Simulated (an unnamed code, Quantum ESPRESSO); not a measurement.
# Evanescent states of CaTiO3, cubic perovskite type, lattice constant set to 3.908 Å, part 2 of 4

Aim: how fast states decay in the gap of CaTiO3, cubic perovskite type, lattice constant set to 3.908 Å.

Quantum ESPRESSO 7.5; plane-wave DFT, LDA, GBRV ultrasoft pseudopotentials; cross-check by the unnamed code with PAW datasets.

So far. Step 2 (Ground state): The run needed 12 iterations to bring the estimated error under 1e-09 Ry.

### Step 3. Complex band structure

Level of this step: complex band structure by pwcond; plane-wave DFT, LDA, GBRV ultrasoft pseudopotentials (Quantum ESPRESSO).

ikind = 0 solves one period of the crystal for all kz, real and complex, at each energy and k across. ewind and epsproj trim the two-dimensional plane-wave basis; nz1 sets the subslabs.

Input file cbs.in:

```
&inputcond
  outdir = './out'
  prefixl = 'scf'
  band_file = 'cbs'
  ikind = 0
  ewind = 4.0
  epsproj = 1e-05
  nz1 = 7
  energy0 = 4.93
  denergy = -0.17
/
4
  0.00000000 0.00000000 1.00000000
  0.50000000 0.00000000 1.00000000
  0.50000000 0.50000000 1.00000000
  0.25000000 0.00000000 1.00000000
42
```

The run is started by

```sh
> OMP_NUM_THREADS=1 mpirun -n 2 pwcond.x -in cbs.in > cbs.out
```

The program printed:

```text
[banner, memory and clock lines left out]
Program PWCOND v.7.5 starts

          URL

     ./out/scf.save/

     IMPORTANT: XC functional enforced from input :
     Exchange-correlation= PZ
                           (   1   1   0   0   0   0   0)
     Any further DFT definition will be discarded
     Please, verify this is what you really want

     Check: negative core charge=   -0.000005

     negative rho (up, down):  1.504E-03 0.000E+00
     Reading collected, re-writing distributed wavefunctions

===== INPUT FILE containing the left lead =====

     GEOMETRY:

     lattice parameter (alat)  =       7.3850  a.u.
     the volume                =     402.7729 (a.u.)^3
     the cross section         =      54.5390 (a.u.)^2
     l of the unit cell        =       1.0000 (alat)
     number of atoms/cell      =            5
     number of atomic types    =            3

     crystal axes: (cart. coord. in units of alat)
               a(1) = (  1.0000  0.0000  0.0000 )
               a(2) = (  0.0000  1.0000  0.0000 )
               a(3) = (  0.0000  0.0000  1.0000 )

   Cartesian axes

     site n.     atom                  positions (alat units)
          1        Ca     tau(  1)=(  0.0000  0.0000  1.0000  )
          2        O      tau(  2)=(  0.5000  0.5000  1.0000  )
          3        Ti     tau(  3)=(  0.5000  0.5000  0.5000  )
          4        O      tau(  4)=(  0.5000  0.0000  0.5000  )
          5        O      tau(  5)=(  0.0000  0.5000  0.5000  )

     nr1s                      =           30
     nr2s                      =           30
     nr3s                      =           30
     nr1sx                     =           30
     nr2sx                     =           30
     nr3sx                     =           30
     nr1                       =           36
     nr2                       =           36
     nr3                       =           36
     nr1x                      =           36
     nr2x                      =           36
     nr3x                      =           36

 _______________________________
  Radii of nonlocal spheres:

     type       ibeta     ang. mom.          radius (alat units)
       Ca         1         0                    0.2724
       Ca         2         0                    0.2724
       Ca         3         1                    0.2724
       Ca         4         1                    0.2724
       Ca         5         2                    0.2724
       Ca         6         2                    0.2724
       O          1         0                    0.1696
       O          2         0                    0.1696
       O          3         1                    0.1696
       O          4         1                    0.1696
       O          5         2                    0.1696
       Ti         1         0                    0.2477
       Ti         2         0                    0.2477
       Ti         3         1                    0.2477
       Ti         4         1                    0.2477
       Ti         5         2                    0.2477
       Ti         6         2                    0.2477
----- General information -----

----- Complex band structure calculation -----

     nrx                       =           30
     nry                       =           30
     nz1                       =            7

     energy0               =         4.9E+00
     denergy               =        -1.7E-01
     nenergy               =         42
     ecut2d                =         4.0E+01
     ewind                 =         4.0E+00
     epsproj               =         1.0E-05

     number of k_|| points=    4
                       cryst. coord.
        k(    1) = (   0.0000000   0.0000000), wk =   0.2500000
        k(    2) = (   0.5000000   0.0000000), wk =   0.2500000
        k(    3) = (   0.5000000   0.5000000), wk =   0.2500000
        k(    4) = (   0.2500000   0.0000000), wk =   0.2500000
----- Information about left lead -----

     nocros                   =           31
     noins                    =           44
     norb                     =          106
     norbf                    =          106
     nrz                      =           30

      iorb      type   ibeta   ang. mom.   m       position (alat)
        1        1       1        0        1   taunew(   1)=(  0.0000  0.0000  0.0000)
        2        1       2        0        1   taunew(   2)=(  0.0000  0.0000  0.0000)
        3        1       3        1        1   taunew(   3)=(  0.0000  0.0000  0.0000)
        4        1       3        1        2   taunew(   4)=(  0.0000  0.0000  0.0000)
        5        1       3        1        3   taunew(   5)=(  0.0000  0.0000  0.0000)
        6        1       4        1        1   taunew(   6)=(  0.0000  0.0000  0.0000)
        7        1       4        1        2   taunew(   7)=(  0.0000  0.0000  0.0000)
        8        1       4        1        3   taunew(   8)=(  0.0000  0.0000  0.0000)
        9        1       5        2        1   taunew(   9)=(  0.0000  0.0000  0.0000)
       10        1       5        2        2   taunew(  10)=(  0.0000  0.0000  0.0000)
       11        1       5        2        3   taunew(  11)=(  0.0000  0.0000  0.0000)
       12        1       5        2        4   taunew(  12)=(  0.0000  0.0000  0.0000)
       13        1       5        2        5   taunew(  13)=(  0.0000  0.0000  0.0000)
       14        1       6        2        1   taunew(  14)=(  0.0000  0.0000  0.0000)
       15        1       6        2        2   taunew(  15)=(  0.0000  0.0000  0.0000)
       16        1       6        2        3   taunew(  16)=(  0.0000  0.0000  0.0000)
       17        1       6        2        4   taunew(  17)=(  0.0000  0.0000  0.0000)
       18        1       6        2        5   taunew(  18)=(  0.0000  0.0000  0.0000)
       19        2       1        0        1   taunew(  19)=(  0.5000  0.5000  0.0000)
       20        2       2        0        1   taunew(  20)=(  0.5000  0.5000  0.0000)
       21        2       3        1        1   taunew(  21)=(  0.5000  0.5000  0.0000)
       22        2       3        1        2   taunew(  22)=(  0.5000  0.5000  0.0000)
       23        2       3        1        3   taunew(  23)=(  0.5000  0.5000  0.0000)
       24        2       4        1        1   taunew(  24)=(  0.5000  0.5000  0.0000)
       25        2       4        1        2   taunew(  25)=(  0.5000  0.5000  0.0000)
       26        2       4        1        3   taunew(  26)=(  0.5000  0.5000  0.0000)
       27        2       5        2        1   taunew(  27)=(  0.5000  0.5000  0.0000)
       28        2       5        2        2   taunew(  28)=(  0.5000  0.5000  0.0000)
[...]
39        3       4        1        3   taunew(  39)=(  0.5000  0.5000  0.5000)
       40        3       5        2        1   taunew(  40)=(  0.5000  0.5000  0.5000)
       41        3       5        2        2   taunew(  41)=(  0.5000  0.5000  0.5000)
       42        3       5        2        3   taunew(  42)=(  0.5000  0.5000  0.5000)
       43        3       5        2        4   taunew(  43)=(  0.5000  0.5000  0.5000)
       44        3       5        2        5   taunew(  44)=(  0.5000  0.5000  0.5000)
       45        3       6        2        1   taunew(  45)=(  0.5000  0.5000  0.5000)
       46        3       6        2        2   taunew(  46)=(  0.5000  0.5000  0.5000)
       47        3       6        2        3   taunew(  47)=(  0.5000  0.5000  0.5000)
       48        3       6        2        4   taunew(  48)=(  0.5000  0.5000  0.5000)
       49        3       6        2        5   taunew(  49)=(  0.5000  0.5000  0.5000)
       50        2       1        0        1   taunew(  50)=(  0.5000  0.0000  0.5000)
       51        2       2        0        1   taunew(  51)=(  0.5000  0.0000  0.5000)
       52        2       3        1        1   taunew(  52)=(  0.5000  0.0000  0.5000)
       53        2       3        1        2   taunew(  53)=(  0.5000  0.0000  0.5000)
       54        2       3        1        3   taunew(  54)=(  0.5000  0.0000  0.5000)
       55        2       4        1        1   taunew(  55)=(  0.5000  0.0000  0.5000)
       56        2       4        1        2   taunew(  56)=(  0.5000  0.0000  0.5000)
       57        2       4        1        3   taunew(  57)=(  0.5000  0.0000  0.5000)
       58        2       5        2        1   taunew(  58)=(  0.5000  0.0000  0.5000)
       59        2       5        2        2   taunew(  59)=(  0.5000  0.0000  0.5000)
       60        2       5        2        3   taunew(  60)=(  0.5000  0.0000  0.5000)
       61        2       5        2        4   taunew(  61)=(  0.5000  0.0000  0.5000)
       62        2       5        2        5   taunew(  62)=(  0.5000  0.0000  0.5000)
       63        2       1        0        1   taunew(  63)=(  0.0000  0.5000  0.5000)
       64        2       2        0        1   taunew(  64)=(  0.0000  0.5000  0.5000)
       65        2       3        1        1   taunew(  65)=(  0.0000  0.5000  0.5000)
       66        2       3        1        2   taunew(  66)=(  0.0000  0.5000  0.5000)
       67        2       3        1        3   taunew(  67)=(  0.0000  0.5000  0.5000)
       68        2       4        1        1   taunew(  68)=(  0.0000  0.5000  0.5000)
       69        2       4        1        2   taunew(  69)=(  0.0000  0.5000  0.5000)
       70        2       4        1        3   taunew(  70)=(  0.0000  0.5000  0.5000)
       71        2       5        2        1   taunew(  71)=(  0.0000  0.5000  0.5000)
       72        2       5        2        2   taunew(  72)=(  0.0000  0.5000  0.5000)
       73        2       5        2        3   taunew(  73)=(  0.0000  0.5000  0.5000)
       74        2       5        2        4   taunew(  74)=(  0.0000  0.5000  0.5000)
       75        2       5        2        5   taunew(  75)=(  0.0000  0.5000  0.5000)
       76        1       1        0        1   taunew(  76)=(  0.0000  0.0000  1.0000)
       77        1       2        0        1   taunew(  77)=(  0.0000  0.0000  1.0000)
       78        1       3        1        1   taunew(  78)=(  0.0000  0.0000  1.0000)
       79        1       3        1        2   taunew(  79)=(  0.0000  0.0000  1.0000)
       80        1       3        1        3   taunew(  80)=(  0.0000  0.0000  1.0000)
       81        1       4        1        1   taunew(  81)=(  0.0000  0.0000  1.0000)
       82        1       4        1        2   taunew(  82)=(  0.0000  0.0000  1.0000)
       83        1       4        1        3   taunew(  83)=(  0.0000  0.0000  1.0000)
       84        1       5        2        1   taunew(  84)=(  0.0000  0.0000  1.0000)
       85        1       5        2        2   taunew(  85)=(  0.0000  0.0000  1.0000)
       86        1       5        2        3   taunew(  86)=(  0.0000  0.0000  1.0000)
       87        1       5        2        4   taunew(  87)=(  0.0000  0.0000  1.0000)
       88        1       5        2        5   taunew(  88)=(  0.0000  0.0000  1.0000)
       89        1       6        2        1   taunew(  89)=(  0.0000  0.0000  1.0000)
       90        1       6        2        2   taunew(  90)=(  0.0000  0.0000  1.0000)
       91        1       6        2        3   taunew(  91)=(  0.0000  0.0000  1.0000)
       92        1       6        2        4   taunew(  92)=(  0.0000  0.0000  1.0000)
       93        1       6        2        5   taunew(  93)=(  0.0000  0.0000  1.0000)
       94        2       1        0        1   taunew(  94)=(  0.5000  0.5000  1.0000)
       95        2       2        0        1   taunew(  95)=(  0.5000  0.5000  1.0000)
       96        2       3        1        1   taunew(  96)=(  0.5000  0.5000  1.0000)
       97        2       3        1        2   taunew(  97)=(  0.5000  0.5000  1.0000)
       98        2       3        1        3   taunew(  98)=(  0.5000  0.5000  1.0000)
       99        2       4        1        1   taunew(  99)=(  0.5000  0.5000  1.0000)
      100        2       4        1        2   taunew( 100)=(  0.5000  0.5000  1.0000)
      101        2       4        1        3   taunew( 101)=(  0.5000  0.5000  1.0000)
      102        2       5        2        1   taunew( 102)=(  0.5000  0.5000  1.0000)
      103        2       5        2        2   taunew( 103)=(  0.5000  0.5000  1.0000)
      104        2       5        2        3   taunew( 104)=(  0.5000  0.5000  1.0000)
      105        2       5        2        4   taunew( 105)=(  0.5000  0.5000  1.0000)
      106        2       5        2        5   taunew( 106)=(  0.5000  0.5000  1.0000)
 ngper, shell number =          177          27
 ngper, n2d =          177         119
---  E-Ef =    4.9300000  k =    0.0000000   0.0000000
---  ie =          1  ik =          1
 Nchannels of the left tip =            4
 Right moving states:
   k1(2pi/a)   k2(2pi/a)   E-Ef (eV)
   0.0666843   0.0000000   4.9300000
   0.1439351  -0.0000000   4.9300000
   0.1703996  -0.0000000   4.9300000
   0.2063480  -0.0000000   4.9300000
 Left moving states:
   k1(2pi/a)   k2(2pi/a)   E-Ef (eV)
  -0.0666842   0.0000000   4.9300000
  -0.1439351  -0.0000000   4.9300000
  -0.1703996  -0.0000000   4.9300000
  -0.2063480  -0.0000000   4.9300000

---  E-Ef =    4.7600000  k =    0.0000000   0.0000000
---  ie =          2  ik =          1
 Nchannels of the left tip =            3
 Right moving states:
   k1(2pi/a)   k2(2pi/a)   E-Ef (eV)
   0.1057614  -0.0000000   4.7600000
   0.1207265  -0.0000000   4.7600000
   0.1632510  -0.0000000   4.7600000
 Left moving states:
   k1(2pi/a)   k2(2pi/a)   E-Ef (eV)
  -0.1057614  -0.0000000   4.7600000
  -0.1207265  -0.0000000   4.7600000
  -0.1632510  -0.0000000   4.7600000
[... further energies and points left out ...]
---  E-Ef =   -1.8700000  k =    0.2500000   0.0000000
---  ie =         41  ik =          4
 Nchannels of the left tip =            3
 Right moving states:
   k1(2pi/a)   k2(2pi/a)   E-Ef (eV)
  -0.0031897   0.0000000  -1.8700000
  -0.0742630   0.0000000  -1.8700000
  -0.2896348  -0.0000000  -1.8700000
 Left moving states:
   k1(2pi/a)   k2(2pi/a)   E-Ef (eV)
   0.0031896   0.0000000  -1.8700000
   0.0742630   0.0000000  -1.8700000
   0.2896349  -0.0000000  -1.8700000

---  E-Ef =   -2.0400000  k =    0.2500000   0.0000000
---  ie =         42  ik =          4
 Nchannels of the left tip =            3
 Right moving states:
   k1(2pi/a)   k2(2pi/a)   E-Ef (eV)
  -0.0451292   0.0000000  -2.0400000
  -0.1914969   0.0000000  -2.0400000
  -0.3733725  -0.0000000  -2.0400000
 Left moving states:
   k1(2pi/a)   k2(2pi/a)   E-Ef (eV)
   0.0451292   0.0000000  -2.0400000
   0.1914969   0.0000000  -2.0400000
   0.3733726  -0.0000000  -2.0400000

Note: The following floating-point exceptions are signalling: IEEE_UNDERFLOW_FLAG IEEE_DENORMAL
Note: The following floating-point exceptions are signalling: IEEE_UNDERFLOW_FLAG IEEE_DENORMAL
```

This step gave:

| Property | Result |
| --- | --- |
| peak of the smallest κ at the zone centre | 0.243 Å⁻¹ |
| energy of the peak at the zone centre | 0.85 eV |
| peak of the smallest κ at (1/2, 0) | 0.278 Å⁻¹ |
| peak of the smallest κ at (1/2, 1/2) | 0.341 Å⁻¹ |
| peak of the smallest κ at (1/4, 0) | 0.27 Å⁻¹ |

K across = (0, 0) in the cell's reciprocal vectors; values within 0.0025 1/Å of each other count once, columns are sorted by size at each energy, a dash where no further value was kept. The Im kz of the slowest decaying states by energy, zero at the highest filled level of the SCF mesh:

```csv
energy (eV),decay 1 (Å⁻¹),decay 2 (Å⁻¹),decay 3 (Å⁻¹)
-2.04,0.2,0.418,1.03
-1.70,0.46,1.01,1.20
-1.36,0.491,0.989,1.02
-1.02,0.151,0.188,0.513
-0.68,0.322,0.327,0.529
-0.34,0.096,0.166,0.391
0.00,0.169,0.24,0.433
0.34,0.209,0.258,0.461
0.68,0.236,0.252,0.478
1.02,0.229,0.254,0.487
1.36,0.181,0.265,0.49
1.53,0.141,0.269,0.489
1.87,0.272,0.483,0.512
2.21,0.27,0.472,0.494
2.55,0.263,0.454,0.472
2.89,0.251,0.43,0.446
3.23,0.231,0.398,0.413
3.57,0.202,0.355,0.373
3.91,0.155,0.172,0.291
4.25,0.037,0.113,0.253
4.59,0.164,0.343,0.635
4.93,0.393,0.59,0.669
```

K across = (0, 0) in the cell's reciprocal vectors. Re kz of states that move upwards against energy, zero at the highest filled level of the SCF mesh:

```csv
energy (eV),channel 1 (Å⁻¹),channel 2 (Å⁻¹),channel 3 (Å⁻¹),channel 4 (Å⁻¹)
-2.04,-0.483,-0.483,-0.444,-
-1.70,-0.487,-0.362,-0.345,-0.345
-1.53,-0.370,-0.324,-0.276,-0.276
-1.19,-0.250,-0.0987,-0.0850,-0.0850
-0.85,-0.170,-,-,-
-0.68,-0.479,-0.479,-0.122,-
-0.34,-,-,-,-
-0.17,-,-,-,-
0.00,-,-,-,-
0.17,-,-,-,-
0.51,-,-,-,-
0.68,-,-,-,-
1.02,-,-,-,-
1.36,-,-,-,-
1.53,-,-,-,-
1.87,0.110,0.110,0.488,-
2.21,0.232,0.232,-,-
2.38,0.280,0.280,-,-
2.72,0.372,0.372,-,-
3.06,0.467,0.467,-,-
3.23,0.519,0.519,-,-
3.57,0.654,0.654,-,-
3.74,-,-,-,-
4.08,-,-,-,-
4.42,0.119,-,-,-
4.59,0.0452,0.0490,0.191,-
4.93,0.107,0.231,0.274,0.332
```

K across = (1/2, 0) in the cell's reciprocal vectors; values within 0.0025 1/Å of each other count once, columns are sorted by size at each energy, a dash where no further value was kept. Im kz of the slowest decaying states against energy, zero at the highest filled level of the SCF mesh:

```
energy (eV)  decay 1 (Å⁻¹)  decay 2 (Å⁻¹)  decay 3 (Å⁻¹)
      -2.04          0.079          0.297          0.325
      -1.87          0.164          0.205          0.587
      -1.53          0.432          0.659          0.904
      -1.36          0.496          0.685          0.934
      -1.02          0.585          0.724          0.973
      -0.85          0.618          0.739          0.965
      -0.68          0.084          0.106          0.645
      -0.34          0.181          0.225          0.685
      -0.17          0.207          0.252          0.696
       0.00          0.176          0.228           0.27
       0.17          0.244          0.281          0.309
       0.34          0.258          0.287          0.444
       0.68          0.278          0.285          0.549
       0.85          0.278          0.286          0.556
       1.02          0.267          0.292          0.559
       1.36          0.228            0.3          0.559
       1.53          0.198          0.303          0.555
       1.87          0.083          0.304          0.543
       2.04          0.303          0.533           0.78
       2.21          0.301          0.522          0.775
       2.55          0.293          0.493          0.764
       2.72          0.288          0.473          0.759
       3.06          0.272          0.422          0.754
       3.23          0.261          0.386          0.763
       3.57          0.231          0.259          0.741
       3.74          0.066          0.187          0.211
       3.91          0.178          0.184          0.324
       4.25          0.084          0.196          0.285
       4.42          0.269          0.323          0.396
       4.76          0.352          0.382          0.389
       4.93          0.376           0.38          0.407
```

K across = (1/2, 1/2) in the cell's reciprocal vectors; values within 0.0025 1/Å of each other count once, columns are sorted by size at each energy, a dash where no further value was kept. The Im kz of the slowest decaying states by energy, zero at the highest filled level of the SCF mesh:

| energy (eV) | decay 1 (Å⁻¹) | decay 2 (Å⁻¹) | decay 3 (Å⁻¹) |
| --- | --- | --- | --- |
| -2.04 | 0.071 | 0.702 | 1.09 |
| -1.87 | 0.713 | 1.10 | 1.25 |
| -1.70 | 0.072 | 0.723 | 1.10 |
| -1.53 | 0.132 | 0.732 | 1.10 |
| -1.36 | 0.169 | 0.741 | 1.10 |
| -1.02 | 0.22 | 0.754 | 1.03 |
| -0.85 | 0.239 | 0.76 | 0.972 |
| -0.68 | 0.256 | 0.765 | 0.901 |
| -0.51 | 0.27 | 0.77 | 0.813 |
| -0.34 | 0.282 | 0.692 | 0.774 |
| -0.17 | 0.293 | 0.486 | 0.777 |
| 0.00 | 0.013 | 0.302 | 0.78 |
| 0.17 | 0.188 | 0.31 | 0.506 |
| 0.34 | 0.264 | 0.317 | 0.664 |
| 0.68 | 0.328 | 0.369 | 0.786 |
| 0.85 | 0.332 | 0.41 | 0.786 |
| 1.02 | 0.335 | 0.446 | 0.786 |
| 1.19 | 0.338 | 0.48 | 0.786 |
| 1.36 | 0.34 | 0.51 | 0.785 |
| 1.53 | 0.341 | 0.539 | 0.784 |
| 1.70 | 0.341 | 0.565 | 0.782 |
| 1.87 | 0.341 | 0.588 | 0.78 |
| 2.04 | 0.34 | 0.609 | 0.778 |
| 2.21 | 0.338 | 0.628 | 0.775 |
| 2.55 | 0.332 | 0.655 | 0.769 |
| 2.72 | 0.328 | 0.664 | 0.765 |
| 2.89 | 0.323 | 0.669 | 0.761 |
| 3.06 | 0.317 | 0.672 | 0.757 |
| 3.23 | 0.311 | 0.601 | 0.672 |
| 3.40 | 0.303 | 0.462 | 0.669 |
| 3.57 | 0.294 | 0.307 | 0.617 |
| 3.74 | 0.284 | 0.533 | 0.658 |
| 3.91 | 0.273 | 0.411 | 0.651 |
| 4.25 | 0.245 | 0.634 | 0.711 |
| 4.42 | 0.127 | 0.228 | 0.259 |
| 4.59 | 0.206 | 0.423 | 0.619 |
| 4.76 | 0.182 | 0.238 | 0.498 |
| 4.93 | 0.151 | 0.246 | 0.535 |

(Continued in part 3 of 4.)

[Logs are printed without paths, hosts, clocks, repeated set-up lines and the standing remarks that a program may print on its own settings, such as how far it seeks lower states.]

[Hosts, paths, dates, database ids (printed as entryN), source tags and the programs' standing remarks are cut or masked in the printed files.]

[Maps of the electrostatic potential energy from the unnamed code leave out the sawtooth potential of an applied field or a dipole correction, so their vacuum need not be flat; planar profiles and work functions include it.]
